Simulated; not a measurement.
# A breaking trace: apex to apex contact, between Pb (111) faces with pyramids, part 2 of 7

Wanted: the geometry, energy and conductance at each step of a pull.

DFT PBE, plane waves, PAW; relaxation of a junction, electrodes held but for their tips (the session's first sound run).

So far. Step 2 (Relaxation of the scattering region, displacement 0 Å): The largest force component on a free atom ends at 0.012 eV/Å, under the limit of 0.05. The apex atoms end 4.21 Å apart.

**3. The open system, displacement 0 Å**

This step: DFT PBE, plane waves, PAW; transmission of a junction between electrodes.

The cell is now read as a scatterer between two semi-infinite leads, named by two sites one period apart. The scattering states in its self-consistent potential are matched to the leads' states at each energy. A mesh across the current samples the surface zone of the faces.

Input file input.yaml:

```yaml
crystal:
  lattice:
    - [10.6702413281, 0.0, 0.0]
    - [5.3351206641, 9.2407000546, 0.0]
    - [0.0, 0.0, 28.9311490251]
  atoms:
    - { symbol: Pb, position: [0.722222222, 0.722222222, 0.0] }
    - { symbol: Pb, position: [0.722222222, 0.055555556, 0.0] }
    - { symbol: Pb, position: [0.722222222, 0.388888889, 0.0] }
    - { symbol: Pb, position: [0.055555556, 0.722222222, 0.0] }
    - { symbol: Pb, position: [0.0555555557, 0.0555555557, 0.0] }
    - { symbol: Pb, position: [0.0555555557, 0.3888888887, 0.0] }
    - { symbol: Pb, position: [0.388888889, 0.722222222, 0.0] }
    - { symbol: Pb, position: [0.3888888887, 0.0555555557, 0.0] }
    - { symbol: Pb, position: [0.388888889, 0.388888889, 0.0] }
    - { symbol: Pb, position: [0.8333333333, 0.8333333333, 0.100378725] }
    - { symbol: Pb, position: [0.833333333, 0.166666667, 0.100378725] }
    - { symbol: Pb, position: [0.833333333, 0.5, 0.100378725] }
    - { symbol: Pb, position: [0.166666667, 0.833333333, 0.100378725] }
    - { symbol: Pb, position: [0.1666666667, 0.1666666667, 0.100378725] }
    - { symbol: Pb, position: [0.166666667, 0.5, 0.100378725] }
    - { symbol: Pb, position: [0.5, 0.833333333, 0.100378725] }
    - { symbol: Pb, position: [0.5, 0.166666667, 0.100378725] }
    - { symbol: Pb, position: [0.5, 0.5, 0.100378725] }
    - { symbol: Pb, position: [0.9444444443, 0.9444444443, 0.20075745] }
    - { symbol: Pb, position: [0.944444444, 0.277777778, 0.20075745] }
    - { symbol: Pb, position: [0.9444444443, 0.6111111113, 0.20075745] }
    - { symbol: Pb, position: [0.277777778, 0.944444444, 0.20075745] }
    - { symbol: Pb, position: [0.277777778, 0.277777778, 0.20075745] }
    - { symbol: Pb, position: [0.277777778, 0.611111111, 0.20075745] }
    - { symbol: Pb, position: [0.6111111113, 0.9444444443, 0.20075745] }
    - { symbol: Pb, position: [0.611111111, 0.277777778, 0.20075745] }
    - { symbol: Pb, position: [0.611111111, 0.611111111, 0.20075745] }
    - { symbol: Pb, position: [0.3932593403, 0.3932593403, 0.2939922961] }
    - { symbol: Pb, position: [0.7134813193, 0.3932593403, 0.2939922961] }
    - { symbol: Pb, position: [0.3932593403, 0.7134813193, 0.2939922961] }
    - { symbol: Pb, position: [0.5, 0.5, 0.3770070124] }
    - { symbol: Pb, position: [0.5, 0.5, 0.5226142626] }
    - { symbol: Pb, position: [0.6067406597, 0.6067406597, 0.6056289789] }
    - { symbol: Pb, position: [0.2865186807, 0.6067406597, 0.6056289789] }
    - { symbol: Pb, position: [0.6067406597, 0.2865186807, 0.6056289789] }
    - { symbol: Pb, position: [0.388888889, 0.388888889, 0.698863825] }
    - { symbol: Pb, position: [0.388888889, 0.722222222, 0.698863825] }
    - { symbol: Pb, position: [0.3888888887, 0.0555555557, 0.698863825] }
    - { symbol: Pb, position: [0.722222222, 0.388888889, 0.698863825] }
    - { symbol: Pb, position: [0.722222222, 0.722222222, 0.698863825] }
    - { symbol: Pb, position: [0.722222222, 0.055555556, 0.698863825] }
    - { symbol: Pb, position: [0.0555555557, 0.3888888887, 0.698863825] }
    - { symbol: Pb, position: [0.055555556, 0.722222222, 0.698863825] }
    - { symbol: Pb, position: [0.0555555557, 0.0555555557, 0.698863825] }
    - { symbol: Pb, position: [0.5, 0.5, 0.79924255] }
    - { symbol: Pb, position: [0.5, 0.833333333, 0.79924255] }
    - { symbol: Pb, position: [0.5, 0.166666667, 0.79924255] }
    - { symbol: Pb, position: [0.833333333, 0.5, 0.79924255] }
    - { symbol: Pb, position: [0.8333333333, 0.8333333333, 0.79924255] }
    - { symbol: Pb, position: [0.833333333, 0.166666667, 0.79924255] }
    - { symbol: Pb, position: [0.166666667, 0.5, 0.79924255] }
    - { symbol: Pb, position: [0.166666667, 0.833333333, 0.79924255] }
    - { symbol: Pb, position: [0.1666666667, 0.1666666667, 0.79924255] }
    - { symbol: Pb, position: [0.611111111, 0.611111111, 0.899621275] }
    - { symbol: Pb, position: [0.6111111113, 0.9444444443, 0.899621275] }
    - { symbol: Pb, position: [0.611111111, 0.277777778, 0.899621275] }
    - { symbol: Pb, position: [0.9444444443, 0.6111111113, 0.899621275] }
    - { symbol: Pb, position: [0.9444444443, 0.9444444443, 0.899621275] }
    - { symbol: Pb, position: [0.944444444, 0.277777778, 0.899621275] }
    - { symbol: Pb, position: [0.277777778, 0.611111111, 0.899621275] }
    - { symbol: Pb, position: [0.277777778, 0.944444444, 0.899621275] }
    - { symbol: Pb, position: [0.277777778, 0.277777778, 0.899621275] }
kpoints:
  mp_grid: { grid: [4, 4, 1] }
scf:
  occupations: { method: fermi_dirac, width: 0.1 }
hamiltonian:
  xc: pbe
output:
  transmission:
    leads: [[53, 0]]
    e_range: [-0.42, 0.42]
    de: 0.035
    kmesh: [4, 4]
  write_potential: true
  write_density: true
  volumetric_format: npy
```

On the command line:

```sh
dft run input.yaml --threads 16 --pin off --max-ram 61440MiB --backend cuda --events-out ev --progress --plain --runs-dir out --max-vram 78GiB
```

Numbers of over 12 decimals in the logs are rounded to 6 here.

Log:

```text
[...]
Crystal: 62 atoms, lattice volume = 2852.626 Å³
Basis set: ecut = 420 eV, 55843 PW (Γ)
Bands: 521, of which v1, the nominal top of the filled ones, is band 434 counted from 1 (433 counted from 0)
Symmetry: 12 space group operations
[...]
k-points: 4 of 16
[...]
SCF iter   1: F=—  HF=-738192.293868 eV  |F-HF|=—  |Δ(HF+E_count)|=         —  Δρ=1.77e-3  dr2=1.97e0  ethr=1.77e-3  ⟨swp⟩=6.8  Hψ=8194  notcnv=0  defer=5
[...]
SCF iter   8: F=-738192.240544 eV  HF=-738192.240544 eV  |F-HF|=2.50e-8  |Δ(HF+E_count)|=   1.64e-8  Δρ=1.13e-6  dr2=6.01e-8  ethr=1.15e-11  ⟨swp⟩=12.0  Hψ=9605  notcnv=0
SCF 1 converged in 8 iterations: F = -738192.240544 eV  dr2 = 6.01e-8
[...]
transmission: 17 of 148 steps passed
transmission: 30 of 148 steps passed
[...]
transmission: 148 of 148 steps passed
[...]
SCF converged after 8 iterations
[...]
--- Transmission ---
  basis      : 859 plane waves across, 37 finite elements along
  points     : 4, standing for a mesh of 4 x 4
  on the GPU : 4 of these points
  filling    : by the input's occupations and mesh, since the crystals that have channels conduct as metals do. If one of these is a semiconductor, that mesh has misplaced its level
  energies   : 25 from -0.420000 to 0.420000 eV about the Fermi level, 0.035000 eV apart; the leads are filled to 0.000000 eV, and channels, transmission and decay are at 0.000000 eV
  crystal 0  : Pb9, at the sites [53, 0], period 2.9041 Å, over 17.42 Å; its Hamiltonian steps by up to 76.2 meV: too much for a lead, lay more layers or, if its atoms are ordered, name the step of that order
    offset         : up to 0.0000 Å between an atom of the period and one for which it stands
    filled         : 7.4 meV under the level at which it is neutral
    channels       : 1.206250e1 a spin
    conductance    : 9.2025e14 S/m² at 300 K; may be off by some 0.1 % by where its bands' edges are placed, 13.1 % from the k-mesh, 0.5 % from the distance to neutral
  junction   : crystal 0 to crystal 0, -1.45 to 24.58 Å
    transmission   : 3.705440e-1 a spin
    conductance    : 2.9021e13 S/m² at 300 K (2.7436e13 on every other point, 2.9124e13 on every other energy)
    error estimate : 0.4 % from the energy spacing and 22.8 % from band edges of the leads and from resonances (wavevectors taken as independent; lower de), 21.1 % from the k-mesh, 151.0 % from the steps of its leads' Hamiltonians or their offsets (lay more layers), 0.3 % from the distance to neutral
    resistance     : 3.3371e-2 Ω µm² beyond half of each lead's own
```

The job ended after 2.4 min (1 × NVIDIA GB200 with 16 threads of Arm Neoverse V2, shared host; peak memory 9.6 GiB).

This step gave:

| Property | Result |
| --- | --- |
| energy at zero smearing | -738191.6671 eV |
| transmission at the energy nearest the Fermi level, one spin | 0.3705 |
| step of the lead's Hamiltonian | 76.2 meV |
| conductance of the junction | 0.3693 G₀ |
| conductance of the bulk lead, a 3×3 cell, mean over the mesh | 11.71 G₀ |
| channels of the bulk lead, one spin, mean over the mesh | 12.06 |

Transmission, one spin against energy, zero at the Fermi level:

```
energy (eV)  transmission, one spin
     -0.420                   0.381
     -0.385                   0.387
     -0.350                   0.391
     -0.315                   0.392
     -0.280                   0.384
     -0.245                   0.378
     -0.210                   0.372
     -0.175                   0.356
     -0.140                   0.350
     -0.105                   0.349
     -0.070                   0.362
     -0.035                   0.366
      0.000                   0.370
      0.035                   0.375
      0.070                   0.383
      0.105                   0.380
      0.140                   0.384
      0.175                   0.394
      0.210                   0.400
      0.245                   0.403
      0.280                   0.410
      0.315                   0.428
      0.350                   0.442
      0.385                   0.459
      0.420                   0.476
```

The open channels of the lead, one spin by energy, zero at the Fermi level:

energy (eV), open channels of the lead, one spin and a bar from the least value:
```
   -0.420       11.3 ###############
   -0.385       11.3 ###############
   -0.350       11.3 ###############
   -0.315       10.6 
   -0.280       10.6 
   -0.245       10.6 
   -0.210       10.6 
   -0.175       11.3 ###############
   -0.140       11.3 ###############
   -0.105       10.6 
   -0.070       10.9 ########
   -0.035       10.9 ########
    0.000       12.1 ##############################
    0.035       12.1 ##############################
    0.070       12.1 ##############################
    0.105       11.7 #######################
    0.140       12.1 ##############################
    0.175       12.1 ##############################
    0.210       12.1 ##############################
    0.245       11.3 ###############
    0.280       10.9 ########
    0.315       10.9 ########
    0.350       10.9 ########
    0.385       10.9 ########
    0.420       11.3 ###############
```

The planar mean of the electrostatic potential energy, less the Fermi level oscillates, so the rows of the table below give means over windows of 2.89 Å about each position, cut where the curve ends. Its maxima inside the range that stand out by 2 % of the span (Å: eV): 1.6: 1.18, 4.5: 1.30, 7.4: 2.01, 9.8: 2.98, 12.9: 3.79, 16.1: 2.96, 18.5: 1.84, 21.7: 1.44, 24.6: 1.35, 27.5: 1.38. Its minima: 2.9: -11.4, 5.8: -11.3, 8.5: -1.19, 11.0: 2.17, 15.2: 2.16, 17.6: -1.17, 20.3: -11.3, 23.1: -11.4, 26.0: -11.4.

Planar mean of the electrostatic potential energy, less the Fermi level against z; means over each step:

```
z (Å)  planar mean of the electrostatic potential energy, less the Fermi level (eV)
 1.45                                                                         -5.09
 4.33                                                                         -5.04
 7.22                                                                         -2.55
10.11                                                                          1.85
13.00                                                                          3.53
15.89                                                                          1.87
18.78                                                                         -2.49
21.67                                                                         -5.04
24.56                                                                         -5.09
27.45                                                                         -4.82
```

By hand: the program gives 2.9021 × 10^13 S/m² over the cell's cross-section of 98.60 Å² = 9.860 × 10^-19 m², so one cell conducts 2.861 × 10^-5 S. Divided by G0 = 2e²/h = 7.748 × 10^-5 S this is 0.369 G0, a resistance of 34.9 kΩ.

The conductance is 0.369 G₀. The lead's Hamiltonian steps by 76.2 meV, which the program calls too much for a lead. The largest term of the program's error estimate is 151 %, from the steps of its leads' Hamiltonians or their offsets.

**4. Relaxation of the scattering region, displacement 0.3 Å**

This step: DFT PBE, plane waves, PAW; relaxation of a junction, electrodes held but for their tips.

The electrodes are moved to a displacement of 0.3 Å, starting from the last relaxed geometry, with the added length put in thirds behind each tip atom and into one gap between the tips; the free atoms then relax.

The cell differs from the one that the last finished run ended in (c 28.931 → 29.231 Å).

Input file input.yaml:

```yaml
crystal:
  lattice:
    - [10.6702413281, 0.0, 0.0]
    - [5.3351206641, 9.2407000546, 0.0]
    - [0.0, 0.0, 29.2311490251]
  atoms:
    - { symbol: Pb, position: [0.722222222, 0.722222222, 0.0] }
    - { symbol: Pb, position: [0.722222222, 0.055555556, 0.0] }
    - { symbol: Pb, position: [0.722222222, 0.388888889, 0.0] }
    - { symbol: Pb, position: [0.055555556, 0.722222222, 0.0] }
    - { symbol: Pb, position: [0.055555556, 0.055555556, 0.0] }
    - { symbol: Pb, position: [0.055555556, 0.388888889, 0.0] }
    - { symbol: Pb, position: [0.388888889, 0.722222222, 0.0] }
    - { symbol: Pb, position: [0.388888889, 0.055555556, 0.0] }
    - { symbol: Pb, position: [0.388888889, 0.388888889, 0.0] }
    - { symbol: Pb, position: [0.833333333, 0.833333333, 0.099348536] }
    - { symbol: Pb, position: [0.833333333, 0.166666667, 0.099348536] }
    - { symbol: Pb, position: [0.833333333, 0.5, 0.099348536] }
    - { symbol: Pb, position: [0.166666667, 0.833333333, 0.099348536] }
    - { symbol: Pb, position: [0.166666667, 0.166666667, 0.099348536] }
    - { symbol: Pb, position: [0.166666667, 0.5, 0.099348536] }
    - { symbol: Pb, position: [0.5, 0.833333333, 0.099348536] }
    - { symbol: Pb, position: [0.5, 0.166666667, 0.099348536] }
    - { symbol: Pb, position: [0.5, 0.5, 0.099348536] }
    - { symbol: Pb, position: [0.944444444, 0.944444444, 0.198697071] }
    - { symbol: Pb, position: [0.944444444, 0.277777778, 0.198697071] }
    - { symbol: Pb, position: [0.944444444, 0.611111111, 0.198697071] }
    - { symbol: Pb, position: [0.277777778, 0.944444444, 0.198697071] }
    - { symbol: Pb, position: [0.277777778, 0.277777778, 0.198697071] }
    - { symbol: Pb, position: [0.277777778, 0.611111111, 0.198697071] }
    - { symbol: Pb, position: [0.611111111, 0.944444444, 0.198697071] }
    - { symbol: Pb, position: [0.611111111, 0.277777778, 0.198697071] }
    - { symbol: Pb, position: [0.611111111, 0.611111111, 0.198697071] }
    - { symbol: Pb, position: [0.39325934, 0.39325934, 0.290975046] }
    - { symbol: Pb, position: [0.713481319, 0.39325934, 0.290975046] }
    - { symbol: Pb, position: [0.39325934, 0.713481319, 0.290975046] }
    - { symbol: Pb, position: [0.5, 0.5, 0.376558788] }
    - { symbol: Pb, position: [0.5, 0.5, 0.524092676] }
    - { symbol: Pb, position: [0.60674066, 0.60674066, 0.609676418] }
    - { symbol: Pb, position: [0.286518681, 0.60674066, 0.609676418] }
    - { symbol: Pb, position: [0.60674066, 0.286518681, 0.609676418] }
    - { symbol: Pb, position: [0.388888889, 0.388888889, 0.701954393] }
    - { symbol: Pb, position: [0.388888889, 0.722222222, 0.701954393] }
    - { symbol: Pb, position: [0.388888889, 0.055555556, 0.701954393] }
    - { symbol: Pb, position: [0.722222222, 0.388888889, 0.701954393] }
    - { symbol: Pb, position: [0.722222222, 0.722222222, 0.701954393] }
    - { symbol: Pb, position: [0.722222222, 0.055555556, 0.701954393] }
    - { symbol: Pb, position: [0.055555556, 0.388888889, 0.701954393] }
    - { symbol: Pb, position: [0.055555556, 0.722222222, 0.701954393] }
    - { symbol: Pb, position: [0.055555556, 0.055555556, 0.701954393] }
    - { symbol: Pb, position: [0.5, 0.5, 0.801302929] }
    - { symbol: Pb, position: [0.5, 0.833333333, 0.801302929] }
    - { symbol: Pb, position: [0.5, 0.166666667, 0.801302929] }
    - { symbol: Pb, position: [0.833333333, 0.5, 0.801302929] }
    - { symbol: Pb, position: [0.833333333, 0.833333333, 0.801302929] }
    - { symbol: Pb, position: [0.833333333, 0.166666667, 0.801302929] }
    - { symbol: Pb, position: [0.166666667, 0.5, 0.801302929] }
    - { symbol: Pb, position: [0.166666667, 0.833333333, 0.801302929] }
    - { symbol: Pb, position: [0.166666667, 0.166666667, 0.801302929] }
    - { symbol: Pb, position: [0.611111111, 0.611111111, 0.900651464] }
    - { symbol: Pb, position: [0.611111111, 0.944444444, 0.900651464] }
    - { symbol: Pb, position: [0.611111111, 0.277777778, 0.900651464] }
    - { symbol: Pb, position: [0.944444444, 0.611111111, 0.900651464] }
    - { symbol: Pb, position: [0.944444444, 0.944444444, 0.900651464] }
    - { symbol: Pb, position: [0.944444444, 0.277777778, 0.900651464] }
    - { symbol: Pb, position: [0.277777778, 0.611111111, 0.900651464] }
    - { symbol: Pb, position: [0.277777778, 0.944444444, 0.900651464] }
    - { symbol: Pb, position: [0.277777778, 0.277777778, 0.900651464] }
kpoints:
  mp_grid: { grid: [2, 2, 1] }
scf:
  occupations: { method: fermi_dirac, width: 0.1 }
hamiltonian:
  xc: pbe
relax:
  constraints:
    - { sites: [0, 1, 2, 3, 4, 5, 6, 7, 8, 9, 10, 11, 12, 13, 14, 15, 16, 17, 18, 19, 20, 21, 22, 23, 24, 25, 26, 35, 36, 37, 38, 39, 40, 41, 42, 43, 44, 45, 46, 47, 48, 49, 50, 51, 52, 53, 54, 55, 56, 57, 58, 59, 60, 61] }
  f_tol: 0.05
  max_steps: 45
```

Log:

```text
[...]
Crystal: 62 atoms, lattice volume = 2882.206 Å³
Basis set: ecut = 420 eV, 56227 PW (Γ), exchange–correlation on 144×144×400 points (8 copies of the dense FFT grid, shifted against one another)
Bands: 521, of which v1, the nominal top of the filled ones, is band 434 counted from 1 (433 counted from 0)
Symmetry: 12 space group operations
[...]
k-points: 2 of 4
[...]
- { symbol: Pb, position: [0.055556, 0.388889, 1.4516130468355018e-10] }
    - { symbol: Pb, position: [0.388888889, 0.722222222, 1.4516130468355018e-10] }
    - { symbol: Pb, position: [0.388889, 0.055556, 1.4516130468355018e-10] }
    - { symbol: Pb, position: [0.388889, 0.388889, 1.4516130468355018e-10] }
[...]
- { symbol: Pb, position: [0.944444, 0.277778, 0.900651] }
    - { symbol: Pb, position: [0.277777778, 0.611111111, 0.900651] }
    - { symbol: Pb, position: [0.277778, 0.944444, 0.900651] }
    - { symbol: Pb, position: [0.277778, 0.277777778, 0.900651] }
[key lines of the parts left out:]
SCF converged after 6 iterations
```

Run time: 4.5 s. Hardware: 1 × NVIDIA GB200 with 16 threads; peak memory 1.8 GiB; 9.4 s of CPU time.

The steps of the relaxation:

```
step  energy less that of the first step (eV)  largest force component (eV/Å)
   1                                   0.0000                          0.4321
   2                                  -0.0471                          0.0761
   3                                  -0.0494                          0.0175
```

The run keeps the 12 symmetry operations that it works with, so distortions that break them were not tested.

The atoms that moved most (Å):

```
atom     dx     dy      dz  length
Pb32  0.000  0.000   0.117   0.117
Pb31  0.000  0.000  -0.117   0.117
```

By hand: the energy changes by +0.0078 eV over 0.30 Å, a mean force of 0.026 eV/Å × 1.602 = 0.04 nN, on the relaxations' thin mesh.

The largest force component on a free atom ends at 0.018 eV/Å, under the limit of 0.05. The apex atoms end 4.55 Å apart.

[end of part 2 of 7]

[Logs are printed without paths, hosts, clocks, repeated set-up lines and the standing remarks that a program may print on its own settings, such as how far it seeks lower states.]

[Hosts, paths, dates, database ids (printed as entryN), source tags and the programs' standing remarks are cut or masked in the printed files.]
